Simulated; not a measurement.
# From PBEsol to G0W0: WSeTe/WSeTe (multilayer of trigonal-prismatic sheets), part 2 of 2

Wanted: the fundamental gap of WSeTe/WSeTe (multilayer of trigonal-prismatic sheets) with a many-body correction, and what it costs.

PBEsol, then G0W0 on it, plane waves, PAW. Known limits of the many-body steps: not at the basis limit; coarse mesh for a sheet; no spin-orbit coupling.

So far. Step 3 (The PBEsol band structure): The gap is indirect, with the least direct gap 0.34 eV higher.

### Step 4. One-shot GW

Now the one-shot GW correction: screening in the RPA, then the self-energy of the levels asked for. This step takes PAW set soft_1 files.

This step: G0W0 on PBEsol, plane waves, PAW; PAW set soft_1.

File input.yaml:

```yaml
crystal:
  lattice:
    - [3.3381685481, 0.0, 0.0]
    - [-1.6690842741, 2.8909387648, 0.0]
    - [0.0, 0.0, 43.1]
  atoms:
    - { symbol: W, position: [0.3333333333, 0.6666666667, 0.4280270667] }
    - { symbol: Se, position: [0.6666666667, 0.3333333333, 0.4658716823] }
    - { symbol: Te, position: [0.6666666667, 0.3333333333, 0.3844473723] }
    - { symbol: W, position: [0.6666666667, 0.3333333333, 0.5777427497] }
    - { symbol: Se, position: [0.3333333333, 0.6666666667, 0.6155526277] }
    - { symbol: Te, position: [0.3333333333, 0.6666666667, 0.5340792622] }
  periodic: [true, true, false]
kpoints:
  mp_grid: { grid: [6, 6, 1] }
hamiltonian:
  xc: pbesol
  pseudopotentials: { kind: paw, paw: { folder: soft_1 }, xc_functional: pbe }
scf:
  occupations: { method: fixed }
  convergence: { dr2_threshold: 1.0e-10 }
gw:
  n_empty_bands: 494
  ecut_chi: 65.0
  qp_bands: [v2, c2]
  qp_kpoints: band_edges
  screening: { model: contour_deformation }
```

Command:

```sh
$ dft run input.yaml --threads 4 --pin off --max-ram 17510MiB --backend cpu --events-out ev --progress --plain --runs-dir out
```

Numbers of over 12 decimals in the logs are rounded to 6 here.

The log of the run:

```text
[...]
Crystal: 6 atoms, lattice volume = 415.934 Å³
Basis set: ecut = 420 eV, 8245 PW (Γ)
Bands: 56, of which v1, the nominal top of the filled ones, is band 46 counted from 1 (45 counted from 0)
Symmetry: 6 space group operations
[...]
k-points: 7 of 36 (time reversal used)
[...]
SCF iter   1: F=—  HF=-45169.456219 eV  |F-HF|=—  |Δ(HF+E_count)|=         —  Δρ=1.79e-2  dr2=5.36e0  ethr=3.10e-3  ⟨swp⟩=6.7  Hψ=1740  notcnv=0  defer=52
[...]
SCF iter  20: F=-45168.546844 eV  HF=-45168.546844 eV  |F-HF|=3.42e-10  |Δ(HF+E_count)|=  1.82e-10  Δρ=4.33e-8  dr2=1.11e-11  ethr=1.00e-12  ⟨swp⟩=24.0  Hψ=2305  notcnv=0
SCF 1 converged in 20 iterations: F = -45168.546844 eV  dr2 = 1.11e-11
[...]
G₀W₀ screening: q 1/7
[... further progress lines ...]
SCF converged after 20 iterations
Free energy (F): -45168.546844 eV
[...]
Internal energy: -45168.546844 eV  (E = F + TS)
E sigma→0 (E₀):  -45168.546844 eV
Fermi energy:    -4.661669 eV
[...]
--- Band table (eV; the first three rows and the last of 7) ---
  k-point 0: bands = [... 42 lower, -5.3868, -5.3868, -5.2930, -4.6617, -2.2155 (-2.2155°), -2.2155 (-2.2155°), -1.5846 (-1.5846°), -1.5846 (-1.5846°), ... 6 higher]
  k-point 1: bands = [... 42 lower, -6.0359, -5.7326, -5.3887, -5.1546, -2.9163, -2.5113, -2.3632, -2.2452, ... 6 higher]
  k-point 2: bands = [... 42 lower, -6.2610, -5.8972, -5.8409, -5.3393, -3.4135, -2.8903, -2.7937, -2.3208, ... 6 higher]
  k-point 6: bands = [... 42 lower, -7.3033, -6.7834, -5.2752, -4.7408, -3.5797, -3.0908, -3.0398, -2.1600, ... 6 higher]
  ° read free of the cell's end (the report's vacuum.weakly_bound_levels)
--- G₀W₀: contour deformation, 7 samples at zero and on the imaginary axis and 1 off it, 36 q-points, 494 empty bands' worth ---
  eigenvalues of the whole cell's RPA ε∞ on this k-mesh (on a slab, of 1 + 4πα/V) = 1.2706, 6.1402, 6.1402; static W/v taken at q = 0 is 0.315782
  gw.qp_kpoints: band_edges: 7 of 7 stored k-points solved, in 1 pass; an edge of the gap read off the rows below is read off those points alone
    ik  band        ε_KS         Σx   Σc(E_QP)       V_xc       Z   E_QP_lin       E_QP  E_QP is
     0    45     -5.2930   -17.4880     1.2036   -16.2182  0.7385    -5.3592    -5.3591  root
     0    46     -4.6617   -18.6453     0.6204   -18.1366  0.7453    -4.5501    -4.5498  root
     0    47     -2.2155   -13.8851    -3.7061   -18.1595  0.7378    -1.6367    -1.6473  root
     0    48     -2.2155   -13.8851    -3.7061   -18.1595  0.7378    -1.6367    -1.6473  root
     1    45     -5.3887   -17.9365     1.2188   -16.6904  0.7492    -5.4161    -5.4160  root
     1    46     -5.1546   -18.4692     1.0882   -17.4123  0.7334    -5.1233    -5.1233  root
     1    47     -2.9163   -12.8240    -3.5600   -16.9026  0.7451    -2.3893    -2.3977  root
     1    48     -2.5113   -13.3902    -3.7618   -17.7384  0.7464    -1.9150    -1.9250  root
     2    45     -5.8409   -18.1067     1.4361   -16.6620  0.7217    -5.8496    -5.8496  root
     2    46     -5.3393   -18.3610     1.3225   -17.0323  0.7459    -5.3456    -5.3456  root
     2    47     -3.4135   -13.3256    -3.6583   -17.5087  0.7418    -2.8812    -2.8887  root
     2    48     -2.8903   -14.9789    -3.8416   -19.4124  0.7278    -2.2877    -2.2983  root
     3    45     -5.6580   -17.4509     1.4434   -15.9142  0.7340    -5.7516    -5.7514  root
     3    46     -5.0569   -17.4682     1.3191   -16.0833  0.7570    -5.1228    -5.1227  root
     3    47     -2.9210   -12.5514    -3.9535   -17.0162  0.7370    -2.4016    -2.4098  root
     3    48     -2.8113   -16.3784    -4.2779   -21.3229  0.7154    -2.1286    -2.1447  root
     4    45     -5.7071   -18.8027     1.1898   -17.6583  0.7365    -5.6617    -5.6617  root
     4    46     -5.1463   -18.7969     1.1696   -17.6694  0.7352    -5.1043    -5.1042  root
     4    47     -3.7871   -13.2102    -3.2430   -16.9394  0.7498    -3.2956    -3.3009  root
     4    48     -3.1894   -13.4709    -3.4923   -17.5156  0.7481    -2.6295    -2.6372  root
     5    45     -5.6020   -17.8027     0.9242   -16.9034  0.7386    -5.5770    -5.5770  root
     5    46     -5.0528   -17.7732     0.8727   -16.9359  0.7390    -5.0174    -5.0174  root
     5    47     -3.3502   -13.9635    -3.6041   -18.0959  0.7390    -2.8143    -2.8221  root
     5    48     -2.8327   -13.7072    -3.6912   -17.9402  0.7417    -2.2832    -2.2910  root
     6    45     -5.2752   -17.6813     0.5412   -17.1986  0.7380    -5.2167    -5.2167  root
     6    46     -4.7408   -17.5691     0.4189   -17.2413  0.7399    -4.6498    -4.6496  root
     6    47     -3.5797   -15.2602    -3.7125   -19.5884  0.7323    -2.9539    -2.9639  root
     6    48     -3.0908   -12.8322    -3.5634   -16.8906  0.7503    -2.5900    -2.5959  root
```

The job ended after 13 min (4 threads of Arm Neoverse V1, shared host; peak memory 5.9 GiB; 49 min of CPU time).

Numbers from this step:

```
bands summed                                 : 540
plane waves in the screening matrix          : 489
q-points in the mesh                         : 36
G0W0 gap on the mesh                         : 1.249 eV
k of the valence top                         : 0, 0, 0
k of the conduction bottom                   : 0.1667, 0.1667, 0
starting gap on the mesh                     : 0.8746 eV
Z at the valence top                         : 0.7453
Z at the conduction bottom                   : 0.7498
least direct G0W0 gap on the computed points : 1.686 eV
```

The gap on the mesh goes from 0.87 eV to 1.25 eV, a correction of +0.37 eV. Between the two edge states, bare exchange in place of the xc potential would open the gap by 4.24 eV, and correlation takes back 3.86 eV. The start differs from the 0.82 eV found before because this mesh misses an edge.

Limits: finite bands, cutoff and mesh; coarse mesh for a sheet; no spin-orbit coupling. v1 is the top filled band, c1 the lowest empty one. Levels before and after the correction, in eV, zero at the valence-band top of each column:

|  | conduction bottom | valence top |
| --- | --- | --- |
| Kohn-Sham | 0.87 | 0.00 |
| G0W0 | 1.25 | 0.00 |

|  | level | occupation | energy (eV) |
| --- | --- | --- | --- |
| Kohn-Sham | Γ v2 | 2 | -0.631 |
| Kohn-Sham | Γ v1 | 2 | 0.000 |
| Kohn-Sham | Γ c1-c2 | 0 | 2.446 |
| Kohn-Sham | (0.167 0.167 0) v2 | 2 | -1.045 |
| Kohn-Sham | (0.167 0.167 0) v1 | 2 | -0.485 |
| Kohn-Sham | (0.167 0.167 0) c1 | 0 | 0.875 |
| Kohn-Sham | (0.167 0.167 0) c2 | 0 | 1.472 |
| G0W0 | Γ v2 | 2 | -0.809 |
| G0W0 | Γ v1 | 2 | 0.000 |
| G0W0 | Γ c1-c2 | 0 | 2.903 |
| G0W0 | (0.167 0.167 0) v2 | 2 | -1.112 |
| G0W0 | (0.167 0.167 0) v1 | 2 | -0.554 |
| G0W0 | (0.167 0.167 0) c1 | 0 | 1.249 |
| G0W0 | (0.167 0.167 0) c2 | 0 | 1.913 |

How the two edges are built up, in eV (the quasiparticle level is the starting level plus Σx plus Σc less Vxc):

| run | edge | start | Σx | Σc | Vxc | Z | QP |
| --- | --- | --- | --- | --- | --- | --- | --- |
| G0W0 | valence top | -4.66 | -18.65 | 0.62 | -18.14 | 0.75 | -4.55 |
| G0W0 | conduction bottom | -3.79 | -13.21 | -3.24 | -16.94 | 0.75 | -3.30 |

The mesh misses an edge: the PBEsol gap is 0.87 eV on it and 0.82 eV over path and its own mesh together. Taking the shift of +0.37 eV as rigid gives 1.19 eV for the zone.

### Step 5. Spin-orbit coupling

Spin-orbit coupling can split or shift the edges; a non-collinear run measures by how much.

This step: DFT, PBEsol with spin-orbit coupling, plane waves, PAW; PAW set soft_1.

input.yaml, as its differences from that of step 4:

```diff
@@ -15,13 +15,25 @@
   mp_grid: { grid: [6, 6, 1] }
+  band_path:
+    path:
+      - [0.0, 0.0, 0.0]
+      - [0.5, 0.0, 0.0]
+      - [0.3333333333, 0.3333333333, 0.0]
+      - [0.2, 0.2, 0.0]
+    npoints: 1
 hamiltonian:
   xc: pbesol
-  pseudopotentials: { kind: paw, paw: { folder: soft_1 }, xc_functional: pbe }
+  pseudopotentials: { kind: paw_fr, paw: { folder: soft_1 }, xc_functional: pbe }
 scf:
-  occupations: { method: fixed }
-  convergence: { dr2_threshold: 1.0e-10 }
-gw:
-  n_empty_bands: 494
-  ecut_chi: 65.0
-  qp_bands: [v2, c2]
-  qp_kpoints: band_edges
-  screening: { model: contour_deformation }
+  occupations: { method: fermi_dirac, width: 0.02 }
+  n_extra_bands: 12
+magnetization:
+  noncollinear: true
+  spin_orbit: true
+output:
+  eigenvalues: true
+  forces: true
+  stress: true
+  write_density: true
+  write_potential: true
+  elf: true
+  volumetric_format: npy
```

The log of the run:

```text
[...]
non-collinear run that drives no moment, with spin-orbit: no starting moment large enough to seed its density (crystal.atoms[].spin), no starting occupations that ask for one, no magnetisation constraint and no magnetic field, so the semilocal B_xc is pinned to zero
Crystal: 6 atoms, lattice volume = 415.934 Å³
Basis set: ecut = 420 eV, 8245 PW (Γ), exchange–correlation on 48×48×600 points (8 copies of the dense FFT grid, shifted against one another)
Bands: 104, of which v1, the nominal top of the filled ones, is band 92 counted from 1 (91 counted from 0)
Symmetry: 6 space group operations + 6 with time reversal
[...]
k-points: 7 of 36 (time reversal used)
Projection manifold: j_resolved (fully-relativistic pseudo-atomic orbitals)
[...]
SCF iter   1: F=—  HF=-45223.329739 eV  |F-HF|=—  |Δ(HF+E_count)|=         —  Δρ=1.81e-2  dr2=5.14e0  dr2_m=0.00e0 (ungated)  ethr=3.10e-3  |M|=0.00e0 ∫|m|=0.00e0 μB  |m|>n=0.0e0 m-floor=0.0e0 τ_xc=0.0e0  β_m=0.30  ⟨swp⟩=11.6  Hψ=4692  notcnv=0
[...]
spin=Noncollinear: Resta preconditioning applied to the charge; magnetization (m_x, m_y, m_z) channels mix plain (no charge-response kernel on spin).
SCF iter   2: F=—  HF=-45222.702052 eV  |F-HF|=—  |Δ(HF+E_count)|=   6.28e-1  Δρ=1.33e-2  dr2=1.43e0  dr2_m=0.00e0 (ungated)  ethr=3.10e-3  |M|=0.00e0 ∫|m|=0.00e0 μB  |m|>n=0.0e0 m-floor=0.0e0 τ_xc=0.0e0  β_m=0.49  ⟨swp⟩=4.0  Hψ=1100  notcnv=0  defer=42
[...]
site 1: m = (+0.0000, +0.0000, +0.0000) μB, |m| = 0.0000 μB  (R = 1.04 Å)
  site 2: m = (+0.0000, +0.0000, +0.0000) μB, |m| = 0.0000 μB  (R = 1.11 Å)
  site 3: m = (+0.0000, +0.0000, +0.0000) μB, |m| = 0.0000 μB  (R = 1.04 Å)
  site 4: m = (+0.0000, +0.0000, +0.0000) μB, |m| = 0.0000 μB  (R = 1.04 Å)
  site 5: m = (+0.0000, +0.0000, +0.0000) μB, |m| = 0.0000 μB  (R = 1.11 Å)
Free energy (F): -45222.422163 eV
[...]
Internal energy: -45222.422163 eV  (E = F + TS)
E sigma→0 (E₀):  -45222.422163 eV
Fermi energy:    -4.186619 eV
[...]
--- Forces (eV/Å), atoms counted from 1 ---
  atom   1  W      0.00000000     0.00000000    -0.07809993
  atom   2  Se    -0.00000000    -0.00000000    -0.01576487
  atom   3  Te    -0.00000000     0.00000000    -0.14560156
  atom   4  W     -0.00000000     0.00000000     0.11419977
  atom   5  Se     0.00000000     0.00000000     0.10258983
  atom   6  Te     0.00000000    -0.00000000     0.02270913
  max |Σ_I F_I| component: 3.24e-5 eV/Å
--- 2D stress c σ (N/m, compression-positive) ---
        4.357424      -0.000000       0.000000
       -0.000000       4.357424       0.000000
        0.000000       0.000000       0.000000
  P = ½ c Tr σ = 4.3574 N/m
--- Band table (eV; the first three rows and the last of 7) ---
  k-point 0: bands = [... 88 lower, -5.2111, -5.2111, -4.5642, -4.5642, -2.3235 (-2.3235°), -2.3235 (-2.3235°), -2.0882 (-2.0882°), -2.0882 (-2.0882°), ... 8 higher]
  k-point 1: bands = [... 88 lower, -5.3790, -5.3176, -5.1373, -5.0370, -2.9575, -2.8665, -2.5394, -2.4970, ... 8 higher]
  k-point 2: bands = [... 88 lower, -5.8394, -5.7934, -5.2990, -5.2534, -3.5004, -3.2930, -2.8832, -2.8793, ... 8 higher]
  k-point 6: bands = [... 88 lower, -5.4542, -5.0890, -4.8753, -4.5355, -3.6541, -3.5719, -3.1751, -3.0386, ... 8 higher]
  ° read free of the cell's end (the report's vacuum.weakly_bound_levels)
[key lines of the parts left out:]
SCF converged after 12 iterations
Magnetization: |M| = 0.0000 μB,  M = (+0.0000, +0.0000, +0.0000) μB
```

Run time: 67 s. Hardware: 4 threads; peak memory 3.2 GiB; 4.4 min of CPU time.

This step gave:

```
gap                             : 0.6232 eV
valence top at                  : K
conduction bottom at            : k = (0.200, 0.200, 0.000)
least direct gap                : 0.8814 eV
cell height                     : 43.1 Å
thickness between outer atoms   : 9.961 Å
ionisation potential (top face) : 5.135 eV
electron affinity (top face)    : 4.512 eV
```

The gap stands −0.20 eV against PBEsol, and the valence top moves to (0.333, 0.333, 0.000).

With spin-orbit coupling the PBEsol gap goes from 0.819 eV to 0.623 eV, a change of −0.195 eV, read at the same corners and edge points and on the mesh. Added to the G0W0 gap, 1.193 eV (1.249 eV on the mesh, less 0.056 eV for edges off it), it gives 0.998 eV.

### Step 6. Results

| Item | Value |
| --- | --- |
| PBEsol gap | 0.82 eV, indirect |
| G0W0 gap on the mesh | 1.25 eV, from k = Γ to k = (0.167, 0.167, 0.000) |
| G0W0 gap over the zone (rigid shift) | 1.19 eV |
| with the spin-orbit change | 1.00 eV |
| GW settings | 6×6×1 mesh, 494 empty bands, screening to 65 eV, PAW set soft_1 files |
| known limits | not at the basis limit; coarse mesh for a sheet |

What this shows: The correction moves the gap on the mesh from 0.87 eV to 1.25 eV (+0.37 eV): the valence edge shifts by +0.11 eV and the conduction edge by +0.49 eV on the run's own scale; in a sheet such absolute shifts are far from their band limit. Z is 0.75 and 0.75 at the edges, as usual for well-defined quasiparticles. The GW step took 13 min, about 44 times the 18 s of the PBEsol step. The run is at finite bands, cutoff and mesh; with a second rung (250 bands and 36 eV gave 1.20 eV, 540 bands and 65 eV 1.25 eV), a line in one over the bands estimates the limit at 1.29 eV on this mesh. The coupling also moves a band edge to another k point, so its change of the gap does not carry over to G0W0 exactly. The mesh in the plane is coarse for a sheet; gap and any exciton binding can still move on denser ones.

[Paths, hosts, dates, memory and timing lines, banners, echoed tables and standing remarks are left out of the program output.]

[Logs are printed without paths, hosts, clocks, repeated set-up lines and the standing remarks that a program may print on its own settings, such as how far it seeks lower states.]

[Runs of the session that timed out or met a known fault of the program may be left out.]

[Cells called generated may have been cut or substituted from an entry of the Crystallography Open Database or the Materials Project.]

[Hosts, paths, dates, database ids (printed as entryN), source tags and the programs' standing remarks are cut or masked in the printed files.]
